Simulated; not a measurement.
**Slab bands of 1 layer of Tl on Au(111)**

Wanted: the bands of 1 layer of Tl on Au(111), and its levels against the vacuum.

Program: an electronic-structure code. Level of theory: plane-wave DFT, PBEsol, built-in PAW, in the first sound run; inputs show where later runs differ. Results are calculated unless marked as measured.

## (1) Set-up

The cell holds 9 atoms: 8 Au and 1 Tl. Cell: a = 2.885 Å, b = 2.885 Å, c = 36.845 Å, α = 90.0°, β = 90.0°, γ = 60.0°. Vacuum lies along c.

## (2) Relaxation

The structure is relaxed first, because levels and dipoles at a surface follow the positions of the outer atoms.

Contents of input.yaml:

```yaml
crystal:
  lattice:
    - [2.8849956672, 0.0, 0.0]
    - [1.4424978336, 2.4984795376, 0.0]
    - [0.0, 0.0, 36.8447127863]
  atoms:
    - { symbol: Au, position: [0.3333333333, 0.3333333333, 0.244268426] }
    - { symbol: Au, position: [0.6666666667, 0.6666666667, 0.3082013195] }
    - { symbol: Au, position: [0.0, 0.0, 0.372134213] }
    - { symbol: Au, position: [0.3333333333, 0.3333333333, 0.4360671065] }
    - { symbol: Au, position: [0.6666666667, 0.6666666667, 0.5] }
    - { symbol: Au, position: [0.0, 0.0, 0.5639328935] }
    - { symbol: Au, position: [0.3333333333, 0.3333333333, 0.627865787] }
    - { symbol: Au, position: [0.6666666667, 0.6666666667, 0.6917986805] }
    - { symbol: Tl, position: [0.0, 0.0, 0.755731574] }
kpoints:
  mp_grid: { grid: [18, 18, 1] }
hamiltonian:
  xc: pbesol
scf:
  occupations: { method: fermi_dirac, width: 0.1 }
  convergence: { dr2_threshold: 1.0e-08 }
efield:
  axis: 3
  dipole_correction: true
  ramp_position: 0.97
  ramp_width: 0.06
relax:
  f_tol: 0.01
  max_steps: 60
  constraints: [{ sites: [2, 3, 4, 5] }]
output:
  write_potential: true
  write_density: true
  volumetric_format: npy
```

Command:

```bash
> dft run input.yaml --threads 4 --pin off --max-ram 12288MiB --backend cpu --events-out ev --progress --plain --runs-dir out
```

Numbers of over 12 decimals in the logs are rounded to 6 here.

Output:

```text
Engine: dft, aarch64-unknown-linux-gnu
Pseudopotentials: kind: paw
Pseudopotential: Au, paw, valence charge 19, recommended cutoff 420 eV (normal), Au.paw
Pseudopotential: Tl, paw, valence charge 13, recommended cutoff 420 eV (normal), Tl.paw
Functional definition: PBEsol
  exchange = pbesol_x
  correlation = pbesol_c
Crystal: 9 atoms, lattice volume = 265.580 Å³
Basis set: ecut = 420 eV, 5199 PW (Γ), exchange–correlation on 40×40×500 points (8 copies of the dense FFT grid, shifted against one another)
Bands: 99, of which v1, the nominal top of the filled ones, is band 83 counted from 1 (82 counted from 0)
Symmetry: 6 space group operations
Space group: P3m1 (ITA 156), of the structure as read, at distance tolerance 6.4e-5 Å
k-points: 37 of 324 (time reversal used)
Non-local potential: Au, projectors of the file, l = 0: 3, l = 1: 2, l = 2: 2, l = 3: 1
Non-local potential: Tl, projectors of the file, l = 0: 2, l = 1: 2, l = 2: 2, l = 3: 1
PAW form: soft (Blöchl's): semilocal exchange-correlation on the pseudo side does not see the compensation charge
PAW frozen core: Au, regenerated for the run's functional, and the local potential with it (the file was generated under x = pbe(κ = 0.804, μ = 0.219515), c = pbe(β = 0.066725))
PAW frozen core: Tl, regenerated for the run's functional, and the local potential with it (the file was generated under x = pbe(κ = 0.804, μ = 0.219515), c = pbe(β = 0.066725))
PAW one-centre angular grid: Au, 590 points (default); XC on 64 Gauss nodes
PAW one-centre angular grid: Tl, 590 points (default); XC on 64 Gauss nodes
Initial density: superposition of atomic densities (neutral atoms: chi_scale 0, normalization atom), corrected by the library's trained network
Initial wavefunctions: pseudopotential atomic-orbital guess
Functional: x = pbesol(κ = 0.804, μ = 0.123457), c = pbesol(β = 0.046)
SCF iter   1: F=—  HF=-115351.265961 eV  |F-HF|=—  |Δ(HF+E_count)|=         —  Δρ=5.93e-3  dr2=1.66e0  ethr=1.77e-3  p=0.039 e·Å  D=2.63e-2 V/Å  ΔV_dip=-0.97 eV  dr2_dipole=7.77e-2  V_vac-E_F(+/−)=3.71/4.68 eV  ⟨swp⟩=7.2  Hψ=14953  notcnv=0  defer=128
efield: sawtooth ramp at fractional position 0.9700 (set: `efield.ramp_position`, or a place that a band, a saddle search or an elastic batch's reference lends), width 0.0600; the density the first Hamiltonian is built on has a dipole p = 0.039 e·Å; the dipole correction subtracts the counter field D = 2.63e-2 V/Å, which shifts the + side's vacuum level by -0.97 eV against the − side's; the planar-averaged density in the ramp window peaks in size at 4.9e-5 e/Å³
preconditioner: auto → LDOS  [metal: Δε(μ)=0.021 eV  Ē_g=10.195 eV  σ=0.100 eV  W_gap=0.05  n_scr=34 (ndim 8)  ℏωp=22.9 eV  f_vac=0.400  D(μ)=3.03/eV (n_scr^D=16)  β→1.0]
SCF iter   2: F=—  HF=-115351.235543 eV  |F-HF|=—  |Δ(HF+E_count)|=   3.04e-2  Δρ=3.73e-3  dr2=4.32e-2  ethr=1.01e-3  p=0.058 e·Å  D=3.94e-2 V/Å  ΔV_dip=-1.45 eV  dr2_dipole=9.14e-6  V_vac-E_F(+/−)=3.89/5.34 eV  ⟨swp⟩=2.0  Hψ=4573  notcnv=0  defer=205
SCF iter   3: F=—  HF=-115351.229015 eV  |F-HF|=—  |Δ(HF+E_count)|=   6.53e-3  Δρ=1.62e-3  dr2=9.20e-3  ethr=2.62e-5  p=0.052 e·Å  D=3.57e-2 V/Å  ΔV_dip=-1.31 eV  dr2_dipole=3.08e-5  V_vac-E_F(+/−)=3.90/5.22 eV  ⟨swp⟩=2.7  Hψ=7286  notcnv=0  defer=205
SCF iter   4: F=—  HF=-115351.226750 eV  |F-HF|=—  |Δ(HF+E_count)|=   2.26e-3  Δρ=1.47e-4  dr2=1.26e-4  ethr=5.58e-6  p=0.055 e·Å  D=3.72e-2 V/Å  ΔV_dip=-1.37 eV  dr2_dipole=9.19e-6  V_vac-E_F(+/−)=3.89/5.27 eV  ⟨swp⟩=2.4  Hψ=5936  notcnv=0  defer=205
SCF iter   5: F=—  HF=-115351.226718 eV  |F-HF|=—  |Δ(HF+E_count)|=   3.21e-5  Δρ=5.38e-5  dr2=1.54e-5  ethr=7.66e-8  p=0.055 e·Å  D=3.74e-2 V/Å  ΔV_dip=-1.38 eV  dr2_dipole=2.16e-6  V_vac-E_F(+/−)=3.89/5.27 eV  ⟨swp⟩=2.9  Hψ=7003  notcnv=0  defer=205
SCF iter   6: F=—  HF=-115351.226667 eV  |F-HF|=—  |Δ(HF+E_count)|=   5.06e-5  Δρ=2.64e-5  dr2=2.73e-6  ethr=9.36e-9  p=0.055 e·Å  D=3.75e-2 V/Å  ΔV_dip=-1.38 eV  dr2_dipole=1.90e-7  V_vac-E_F(+/−)=3.89/5.27 eV  ⟨swp⟩=2.2  Hψ=5723  notcnv=0  defer=205
SCF iter   7: F=—  HF=-115351.226543 eV  |F-HF|=—  |Δ(HF+E_count)|=   1.25e-4  Δρ=7.19e-6  dr2=2.00e-7  ethr=1.65e-9  p=0.055 e·Å  D=3.75e-2 V/Å  ΔV_dip=-1.38 eV  dr2_dipole=3.68e-8  V_vac-E_F(+/−)=3.89/5.27 eV  ⟨swp⟩=2.6  Hψ=5948  notcnv=0  defer=191
SCF iter   8: F=—  HF=-115351.226543 eV  |F-HF|=—  |Δ(HF+E_count)|=   1.19e-8  Δρ=2.94e-6  dr2=3.96e-8  ethr=1.21e-10  p=0.055 e·Å  D=3.75e-2 V/Å  ΔV_dip=-1.38 eV  dr2_dipole=3.38e-9  V_vac-E_F(+/−)=3.89/5.27 eV  ⟨swp⟩=2.7  Hψ=7315  notcnv=0  defer=191
SCF iter   9: F=-115351.226543 eV  HF=-115351.226543 eV  |F-HF|=4.28e-9  |Δ(HF+E_count)|=   1.72e-9  Δρ=6.00e-7  dr2=1.83e-9  ethr=6.06e-12  p=0.055 e·Å  D=3.75e-2 V/Å  ΔV_dip=-1.38 eV  dr2_dipole=2.58e-10  V_vac-E_F(+/−)=3.89/5.28 eV  ⟨swp⟩=10.1  Hψ=25307  notcnv=0
SCF 1 converged in 9 iterations: F = -115351.226543 eV  dr2 = 1.83e-9
  greatest PAW one-centre occupation: 1.001 electrons in one spin orbital (limit 2), on the Au atom at site 2 (counted from 0), in its partial waves of l = 0
relax step   1: F+E_penalty+E_count = -115351.22654273 eV  Δ(F+E_penalty+E_count) = +0.000e0 eV  max|allowed force component| = 1.343e0 eV/Å  Δτ_max = 0.0000 Å  (9 SCF iters, accepted)
Initial density: handed on by an earlier stage of this run
Initial wavefunctions: those handed on with the density
iter 1 solved again at ethr=2.37e-5 eV; its pass at ethr=3.10e-3 eV (dr2=3.91e-2 eV) is discarded
SCF iter   1: F=—  HF=-115351.397629 eV  |F-HF|=—  |Δ(HF+E_count)|=         —  Δρ=4.01e-3  dr2=4.20e-2  ethr=2.37e-5  p=0.055 e·Å  D=3.75e-2 V/Å  ΔV_dip=-1.38 eV  dr2_dipole=1.03e-2  V_vac-E_F(+/−)=3.89/5.27 eV  ⟨swp⟩=2.7  Hψ=15815  notcnv=0  defer=191
efield: sawtooth ramp at fractional position 0.9700 (set: `efield.ramp_position`, or a place that a band, a saddle search or an elastic batch's reference lends), width 0.0600; the density the first Hamiltonian is built on has a dipole p = 0.055 e·Å; the dipole correction subtracts the counter field D = 3.75e-2 V/Å, which shifts the + side's vacuum level by -1.38 eV against the − side's; the planar-averaged density in the ramp window peaks in size at 1.3e-5 e/Å³
preconditioner: auto → LDOS  [metal: Δε(μ)=0.061 eV  Ē_g=10.224 eV  σ=0.100 eV  W_gap=0.15  n_scr=34 (ndim 8)  ℏωp=22.9 eV  f_vac=0.395  D(μ)=2.99/eV (n_scr^D=16)  β→1.0]
[...]
SCF iter   7: F=—  HF=-115351.420437 eV  |F-HF|=—  |Δ(HF+E_count)|=   1.76e-4  Δρ=1.13e-5  dr2=3.17e-7  ethr=2.52e-9  p=0.068 e·Å  D=4.62e-2 V/Å  ΔV_dip=-1.70 eV  dr2_dipole=1.29e-8  V_vac-E_F(+/−)=3.59/5.29 eV  ⟨swp⟩=2.6  Hψ=6498  notcnv=0  defer=195
SCF iter   8: F=—  HF=-115351.420437 eV  |F-HF|=—  |Δ(HF+E_count)|=   4.81e-7  Δρ=4.22e-6  dr2=9.48e-8  ethr=1.92e-10  p=0.068 e·Å  D=4.62e-2 V/Å  ΔV_dip=-1.70 eV  dr2_dipole=1.65e-9  V_vac-E_F(+/−)=3.59/5.29 eV  ⟨swp⟩=2.5  Hψ=6466  notcnv=0  defer=195
SCF iter   9: F=-115351.420437 eV  HF=-115351.420437 eV  |F-HF|=4.73e-9  |Δ(HF+E_count)|=  5.68e-10  Δρ=1.29e-6  dr2=5.23e-9  ethr=6.06e-12  p=0.068 e·Å  D=4.62e-2 V/Å  ΔV_dip=-1.70 eV  dr2_dipole=2.71e-10  V_vac-E_F(+/−)=3.59/5.29 eV  ⟨swp⟩=8.5  Hψ=27452  notcnv=0
SCF 3 converged in 9 iterations: F = -115351.420437 eV  dr2 = 5.23e-9
relax step   3: F+E_penalty+E_count = -115351.42043723 eV  Δ(F+E_penalty+E_count) = -2.870e-2 eV  max|allowed force component| = 6.754e-2 eV/Å  Δτ_max = 0.2000 Å  (9 SCF iters, accepted)
SCF iter   1: F=—  HF=-115351.421449 eV  |F-HF|=—  |Δ(HF+E_count)|=         —  Δρ=5.73e-4  dr2=1.30e-3  ethr=6.15e-6  p=0.068 e·Å  D=4.62e-2 V/Å  ΔV_dip=-1.70 eV  dr2_dipole=3.34e-4  V_vac-E_F(+/−)=3.58/5.29 eV  ⟨swp⟩=3.4  Hψ=8702  notcnv=0  defer=207
efield: sawtooth ramp at fractional position 0.9700 (set: `efield.ramp_position`, or a place that a band, a saddle search or an elastic batch's reference lends), width 0.0600; the density the first Hamiltonian is built on has a dipole p = 0.068 e·Å; the dipole correction subtracts the counter field D = 4.62e-2 V/Å, which shifts the + side's vacuum level by -1.70 eV against the − side's; the planar-averaged density in the ramp window peaks in size at 6.2e-6 e/Å³
preconditioner: auto → LDOS  [metal: Δε(μ)=0.047 eV  Ē_g=10.145 eV  σ=0.100 eV  W_gap=0.12  n_scr=34 (ndim 8)  ℏωp=22.9 eV  f_vac=0.389  D(μ)=3.12/eV (n_scr^D=16)  β→1.0]
SCF iter   2: F=—  HF=-115351.421465 eV  |F-HF|=—  |Δ(HF+E_count)|=   1.58e-5  Δρ=3.58e-4  dr2=1.19e-3  ethr=7.86e-7  p=0.068 e·Å  D=4.62e-2 V/Å  ΔV_dip=-1.70 eV  dr2_dipole=4.46e-5  V_vac-E_F(+/−)=3.59/5.29 eV  ⟨swp⟩=2.2  Hψ=7040  notcnv=0  defer=208
SCF iter   3: F=—  HF=-115351.421256 eV  |F-HF|=—  |Δ(HF+E_count)|=   2.09e-4  Δρ=9.15e-5  dr2=4.43e-5  ethr=7.23e-7  p=0.068 e·Å  D=4.62e-2 V/Å  ΔV_dip=-1.70 eV  dr2_dipole=1.75e-6  V_vac-E_F(+/−)=3.59/5.29 eV  ⟨swp⟩=2.1  Hψ=6238  notcnv=0  defer=208
SCF iter   4: F=—  HF=-115351.421165 eV  |F-HF|=—  |Δ(HF+E_count)|=   9.13e-5  Δρ=2.95e-5  dr2=6.53e-6  ethr=2.68e-8  p=0.068 e·Å  D=4.62e-2 V/Å  ΔV_dip=-1.70 eV  dr2_dipole=2.71e-7  V_vac-E_F(+/−)=3.59/5.29 eV  ⟨swp⟩=3.0  Hψ=7613  notcnv=0  defer=208
SCF iter   5: F=—  HF=-115351.421041 eV  |F-HF|=—  |Δ(HF+E_count)|=   1.24e-4  Δρ=9.60e-6  dr2=9.14e-7  ethr=3.96e-9  p=0.068 e·Å  D=4.62e-2 V/Å  ΔV_dip=-1.70 eV  dr2_dipole=2.01e-7  V_vac-E_F(+/−)=3.59/5.29 eV  ⟨swp⟩=2.1  Hψ=5305  notcnv=0  defer=208
SCF iter   6: F=—  HF=-115351.421041 eV  |F-HF|=—  |Δ(HF+E_count)|=   4.79e-8  Δρ=3.07e-6  dr2=6.68e-8  ethr=5.54e-10  p=0.068 e·Å  D=4.62e-2 V/Å  ΔV_dip=-1.70 eV  dr2_dipole=2.14e-8  V_vac-E_F(+/−)=3.59/5.29 eV  ⟨swp⟩=2.0  Hψ=5312  notcnv=0  defer=208
SCF iter   7: F=-115351.421041 eV  HF=-115351.421041 eV  |F-HF|=7.09e-9  |Δ(HF+E_count)|=   2.70e-8  Δρ=1.24e-6  dr2=4.52e-9  ethr=6.06e-12  p=0.068 e·Å  D=4.62e-2 V/Å  ΔV_dip=-1.70 eV  dr2_dipole=1.59e-9  V_vac-E_F(+/−)=3.59/5.29 eV  ⟨swp⟩=10.2  Hψ=25988  notcnv=0
SCF 4 converged in 7 iterations: F = -115351.421041 eV  dr2 = 4.52e-9
  greatest PAW one-centre occupation: 1.001 electrons in one spin orbital (limit 2), on the Au atom at site 5 (counted from 0), in its partial waves of l = 0
relax step   4: F+E_penalty+E_count = -115351.42104059 eV  Δ(F+E_penalty+E_count) = -6.034e-4 eV  max|allowed force component| = 3.621e-3 eV/Å  Δτ_max = 0.0199 Å  (7 SCF iters, accepted)
NSCF: frozen V_eff on 37 k-points
the band table was solved once a step of the walk had ended and its energy, with any forces and stress, was formed, with the checks that follow a solve (19175 applications of the Hamiltonian). They found nothing against the state; the energy, forces and stress were not computed again (output.eigenvalues in the input reference)
WARN: The output density's exchange-correlation potential varies sharply where the density is thin. Do not read a vacuum level from v_tot or v_xc, or from such a field of the output density. On a cell that repeats whose density bears no net charge and no dipole along the vacuum's axis use v_es (v_loc + v_h of the components); under efield.dipole_correction with no amplitude use v_es + v_field, which holds any externa [...]
SCF converged after 7 iterations
Free energy (F): -115351.421041 eV
Harris-Foulkes:  -115351.421041 eV  (|F-HF|=7.09e-9)
Internal energy: -115351.320925 eV  (E = F + TS)
E sigma→0 (E₀):  -115351.370983 eV
Entropy (-TS):   -0.100116 eV (-11.124 meV/atom)
Fermi energy:    9.906453 eV
Dipole field:    D = 0.046265 V/Å  (p = 0.067903 e·Å, saw-weighted, corrected)
Work function:   Φ+ = 3.5860 eV   Φ− = 5.2907 eV
Levels:          The Fermi level and band energies are counted from a zero that moves with the ramp; work functions are not
--- Per-component energies (eV) ---
  E_band       = -3286.155754
  E_kinetic    = 5174.085118
  E_local      = -416764.735886  (includes V_loc(G=0)·N_el)
  E_nonlocal   = 940.494223
  E_hartree    = 206442.801099
  E_xc         = -2042.070073
  E_vxc        = -2339.907073  (∫ρ·V_xc dr)
  E_paw        = -86544.184513  (= ΣΔE_a)
  E_vpaw       = -3184.042909  (= ΣTr[D̂ρ^β])
  E_aug_tail   = 0.011504  (compensation charges beyond the density's cutoff)
  E_efield     = 0.001571  (sawtooth field / dipole correction)
  E_vefield    = 2.355346  (∫n·V_field dr)
  E_ewald      = 177439.761933
  E_core_change = 2.514098  (= ΣΔE_core)
  E_smearing   = -0.100116  (= −TS)
  E_closure    = 0.000000  (closes the sum)
  Σ components = -115351.421041   (vs F -115351.421041, Δ=0.00e0)
--- Forces (eV/Å), atoms counted from 1 ---
  atom   1  Au    -0.00000000     0.00000000     0.00007099
  atom   2  Au     0.00000000     0.00000000    -0.00033024
  atom   3  Au     0.00000000    -0.00000000     0.01608283
  atom   4  Au    -0.00000000     0.00000000    -0.01806329
  atom   5  Au     0.00000000    -0.00000000     0.00640286
  atom   6  Au    -0.00000000    -0.00000000    -0.00114972
  atom   7  Au    -0.00000000     0.00000000    -0.00362143
  atom   8  Au     0.00000000    -0.00000000    -0.00055282
  atom   9  Tl     0.00000000    -0.00000000     0.00116450
  max |Σ_I F_I| component: 3.68e-6 eV/Å
--- Band table (eV; the first three rows and the last of 37) ---
  k-point 0: bands = [... 79 lower, 7.4729, 7.4729, 7.7574, 7.7574, 7.9289, 7.9289, 8.0093, 9.4934, ... 12 higher]
  k-point 1: bands = [... 79 lower, 7.3562, 7.4769, 7.6354, 7.7621, 7.9343, 7.9505, 8.6535, 9.8113, ... 12 higher]
  k-point 2: bands = [... 79 lower, 7.3724, 7.4865, 7.7744, 7.8305, 7.9491, 8.4976, 9.3782, 10.4996, ... 12 higher]
  k-point 36: bands = [... 79 lower, 10.5940, 12.4342, 12.4429, 12.4562, 12.8094, 12.8184, 12.8659, 13.1988, ... 12 higher]
--- Relaxed structure (4 steps of the walk, 4 accepted, 0 SCFs on fresh bases) ---
  F+E_penalty+E_count = -115351.42104059 eV   max|allowed force component| = 3.621e-3 eV/Å
  atoms:
    - { symbol: Au, position: [0.333333, 0.333333, 0.243915] }
    - { symbol: Au, position: [0.666667, 0.666667, 0.308424] }
    - { symbol: Au, position: [0.0, 0.0, 0.372134] }
    - { symbol: Au, position: [0.333333, 0.333333, 0.4360671065] }
    - { symbol: Au, position: [0.666667, 0.666667, 0.500000] }
    - { symbol: Au, position: [0.0, 0.0, 0.563933] }
    - { symbol: Au, position: [0.333333, 0.333333, 0.627890] }
    - { symbol: Au, position: [0.666667, 0.666667, 0.692981] }
    - { symbol: Tl, position: [9.748808090582865e-18, 0, 0.766045] }
```

Elapsed: 2 min, on 4 threads of Arm Neoverse V1, shared host; peak memory 1.2 GiB; 7.9 min of CPU time.

The steps of the relaxation:

```tsv
step	energy less that of the first step (eV)	largest force component (eV/Å)
1	0.0000	1.3428
2	-0.1652	0.3626
3	-0.1939	0.0675
4	-0.1945	0.0036
```

The run keeps the 6 symmetry operations that it works with, so distortions that break them were not tested.

The atoms that moved most (Å):

```tsv
atom	dx	dy	dz	length
Tl9	0.000	0.000	0.380	0.380
Au8	0.000	0.000	0.044	0.044
Au1	0.000	0.000	-0.013	0.013
Au2	0.000	0.000	0.008	0.008
```

Numbers from this step:

```yaml
energy_at_zero_smearing: -115351.3710 eV
work_function_upper_face: 3.586 eV
work_function_lower_face: 5.291 eV
dipole_along_the_normal: 0.06790 e·Å
step_between_the_vacuum_levels: -1.705 eV
```

The relaxation took 4 steps and lowered the energy by 0.19 eV; the largest force on the free atoms ends at 0.0036 eV/Å.

The work function of the upper face is 3.59 eV.

(Part 1 of 3 ends here.)

[Logs are printed without paths, hosts, clocks, repeated set-up lines and the standing remarks that a program may print on its own settings, such as how far it seeks lower states.]

[Hosts, paths, dates, database ids (printed as entryN), source tags and the programs' standing remarks are cut or masked in the printed files.]

[Maps of the electrostatic potential energy from the program leave out the sawtooth potential of an applied field or a dipole correction, so their vacuum need not be flat; planar profiles and work functions include it.]
